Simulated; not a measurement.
# One crystal, many levels of theory: SiS2 (1T monolayer), part 2 of 2

Wanted: a ladder of band gaps for SiS2 (1T monolayer), cheapest first.

Density functionals, hybrids and G0W0, plane waves, PAW. Known limits of the many-body steps: not at the basis limit; coarse mesh for a sheet.

So far. Step 4 (HSE06 on the 6×6×1 mesh): The gap stands +0.86 eV against PBE. Step 5 (PBE0 on the 6×6×1 mesh): The gap stands +1.56 eV against PBE.

In doubt: masses and optical values from hybrid runs of this build are listed as unsure (step 7), which bears on the screening that GW takes from such a start.

**6. G0W0@PBE, 6×6×1 mesh, 521 empty bands, screening to 90 eV, PAW set soft_1 files**

G0W0 replaces the xc potential by the self-energy, built once from these orbitals. Only a window of levels is corrected, while the sums run over the empty bands that the input names. This step takes PAW set soft_1 files.

This step: G0W0 on PBE, plane waves, PAW; PAW set soft_1.

Input file input.yaml:

```yaml
crystal:
  lattice:
    - [3.3007335423, 0.0, 0.0]
    - [-1.6503667711, 2.8585190987, 0.0]
    - [0.0, 0.0, 28.5]
  atoms:
    - { symbol: Si, position: [0.0, 0.0, 0.5] }
    - { symbol: S, position: [0.3333333333, 0.6666666667, 0.5464422457] }
    - { symbol: S, position: [0.6666666667, 0.3333333333, 0.4535577543] }
  periodic: [true, true, false]
kpoints:
  mp_grid: { grid: [6, 6, 1] }
hamiltonian:
  xc: pbe
  pseudopotentials: { kind: paw, paw: { folder: soft_1 } }
scf:
  occupations: { method: fixed }
  convergence: { dr2_threshold: 1.0e-10 }
gw:
  n_empty_bands: 521
  ecut_chi: 90.0
  qp_bands: [v2, c2]
  qp_kpoints: band_edges
  screening: { model: contour_deformation }
```

Launch:

```bash
$ dft run input.yaml --threads 4 --pin off --max-ram 17510MiB --backend cpu --events-out ev --progress --plain --runs-dir out
```

Numbers of over 12 decimals in the logs are rounded to 6 here.

Output:

```text
[...]
Crystal: 3 atoms, lattice volume = 268.903 Å³
Basis set: ecut = 420 eV, 5363 PW (Γ)
Bands: 12, of which v1, the nominal top of the filled ones, is band 8 counted from 1 (7 counted from 0)
Symmetry: 12 space group operations
[...]
k-points: 7 of 36
[...]
1    10     -1.0312    -7.1655    -3.7451   -11.6387  0.7950    -0.2949    -0.3031  root
[...]
6     7     -7.4927   -17.8392     2.1645   -14.8076  0.7434    -8.3788    -8.3598  root
     6     8     -7.4927   -17.8392     2.1645   -14.8076  0.7434    -8.3788    -8.3598  root
     6     9     -3.3116    -9.3770    -3.6356   -13.8588  0.7672    -2.4521    -2.4656  root
     6    10      0.0811    -7.0796    -4.2682   -12.1756  0.7744     0.9223     0.9090  root
[key lines of the parts left out:]
SCF converged after 10 iterations
Free energy (F): -2441.584895 eV
Fermi energy:    -6.480594 eV
```

The job ended after 2.4 min (4 threads of Arm Neoverse V1, shared host; peak memory 2.8 GiB; 9.5 min of CPU time).

Numbers from this step:

| Item | Value |
| --- | --- |
| bands summed | 529 |
| plane waves in the screening matrix | 555 |
| G0W0 gap on the mesh | 2.886 eV |
| k of the valence top | 0, 0.1667, 0 |
| k of the conduction bottom | 0, -0.5, 0 |
| starting gap on the mesh | 1.406 eV |
| least direct G0W0 gap on the computed points | 3.501 eV |

The gap on the mesh goes from 1.41 eV to 2.89 eV, a correction of +1.48 eV. Between the two edge states, bare exchange in place of the xc potential would open the gap by 6.35 eV, and correlation takes back 4.87 eV.

**7. G0W0@HSE06, 6×6×1 mesh, 242 empty bands, screening to 54 eV, PAW set soft_1 files**

The same correction from a different start measures what one shot leaves open. Bands and cutoff are not those of the step before, so part of the change comes from them.

This step: G0W0 on HSE06, plane waves, PAW; PAW set soft_1.

input.yaml: that of step 6 with these lines changed.

```diff
@@ -13,3 +13,3 @@
 hamiltonian:
-  xc: pbe
+  xc: hse06
   pseudopotentials: { kind: paw, paw: { folder: soft_1 } }
@@ -17,6 +17,5 @@
   occupations: { method: fixed }
-  convergence: { dr2_threshold: 1.0e-10 }
 gw:
-  n_empty_bands: 521
-  ecut_chi: 90.0
+  n_empty_bands: 242
+  ecut_chi: 54.0
   qp_bands: [v2, c2]
```

Output:

```text
[...]
Crystal: 3 atoms, lattice volume = 268.903 Å³
Basis set: ecut = 420 eV, 5363 PW (Γ)
Bands: 12, of which v1, the nominal top of the filled ones, is band 8 counted from 1 (7 counted from 0)
Symmetry: 12 space group operations
[...]
k-points: 7 of 36
[...]
SCF iter   5: F=-2441.585083 eV  HF=-2441.585104 eV  |F-HF|=2.15e-5  |Δ(HF+E_count)|=   3.83e-3  Δρ=2.17e-4  dr2=8.84e-5  ethr=3.95e-7  ⟨swp⟩=6.4  Hψ=626  notcnv=0
[...]
1     9     -2.3970    -9.2297    -3.4775   -13.6095  0.8034    -1.4849    -1.4948  root
     1    10     -0.6115    -5.7363    -2.9387    -9.2392  0.8424    -0.0438    -0.0473  root
[...]
6     7     -8.2400   -17.8887     2.1435   -15.5033  0.7843    -8.4827    -8.4819  root
     6     8     -8.2400   -17.8887     2.1435   -15.5033  0.7843    -8.4827    -8.4819  root
     6     9     -2.9294    -9.0676    -3.2246   -13.1695  0.8051    -2.0428    -2.0521  root
     6    10      0.6093    -6.7460    -3.7145   -11.2040  0.8060     1.3590     1.3528  root
[key lines of the parts left out:]
Free energy (F): -2443.164060 eV
Fermi energy:    -7.093209 eV
```

It took 3 min on 4 threads; peak memory 2.7 GiB; 11 min of CPU time.

Numbers from this step:

| Quantity | Value |
| --- | --- |
| bands summed | 250 |
| plane waves in the screening matrix | 197 |
| G0W0 gap on the mesh | 3.236 eV |
| k of the valence top | 0, 0.1667, 0 |
| k of the conduction bottom | 0, -0.5, 0 |
| starting gap on the mesh | 2.264 eV |
| least direct G0W0 gap on the computed points | 3.896 eV |

Against the run with 6×6×1 mesh, 521 empty bands, screening to 90 eV, PAW set soft_1 files on PBE, the gap moves by +0.35 eV, while the start moved by +0.86 eV.

**8. The ladder**

Times are wall times on 4 threads of Arm Neoverse V1, shared host, good to a factor of about two. G0W0 rows are gaps on the mesh, lowered by the amount that the mesh misses the start's edges, a rough step that assumes the same correction there, and left as they are where G0W0 moved an edge. Each GW time includes its own self-consistent start, and the row with a band path holds that path's cost.

| level | mesh | empty bands, cutoff | gap (eV) | least direct gap (eV) | time |
| --- | --- | --- | --- | --- | --- |
| PBE | 6×6×1 | - | 1.39 | 1.98 | 1.6 s |
| PBE+SOC | 9×9×1 | - | 1.40 | 1.98 | 15 s |
| HSE06 | 6×6×1 | - | 2.25 | 2.89 | 37 s |
| PBE0 | 6×6×1 | - | 2.96 | 3.61 | 33 s |
| G0W0@PBE | 6×6×1 | 521, 90 eV | 2.87 | - | 2.4 min |
| G0W0@HSE06 | 6×6×1 | 242, 54 eV | 3.22 | - | 3 min |

**9. Summary of results**

| Quantity | Value |
| --- | --- |
| PBE | 1.39 eV |
| PBE+SOC | 1.40 eV |
| HSE06 | 2.25 eV |
| PBE0 | 2.96 eV |
| G0W0@PBE | 2.87 eV (529 bands) |
| G0W0@HSE06 | 3.22 eV (250 bands) |
| how G0W0 is read | gap on the mesh, lowered by the amount that the mesh misses the start's edges, a rough step that assumes the same correction there |
| known limits | not at the basis limit; coarse mesh for a sheet |

**Reading.** The lowest rung within 0.25 eV of G0W0@PBE is PBE0 (2.96 eV), though that yardstick moves with the start of G0W0. Of the functionals, PBE0 lies nearest G0W0@PBE (+0.08 eV), at 0.23 times its time. The G0W0 values span 0.35 eV over their starting points, which themselves span 0.86 eV; the highest and lowest are at different counts of bands, so the spread is not like for like. PBE0 lies 0.71 eV above HSE06, from the long-range exchange that HSE06 screens away. Spin-orbit coupling changes the gap by about a hundredth of an eV at most, on unlike meshes. The G0W0 rows differ in bands and cutoff, so their differences hold a basis part of either sign. Bands and cutoff are finite, so the gap is not at the basis limit. The miss can reach some tenths of an eV and take either sign; the mesh is an error of its own. The mesh in the plane is coarse for a sheet; gap and any exciton binding can still move on denser ones.

[Paths, hosts, dates, memory and timing lines, banners, echoed tables and standing remarks are left out of the program output.]

[Logs are printed without paths, hosts, clocks, repeated set-up lines and the standing remarks that a program may print on its own settings, such as how far it seeks lower states.]

[Runs of the session that timed out or met a known fault of the program may be left out.]

[Cells called generated may have been cut or substituted from an entry of the Crystallography Open Database or the Materials Project.]

[Hosts, paths, dates, database ids (printed as entryN), source tags and the programs' standing remarks are cut or masked in the printed files.]
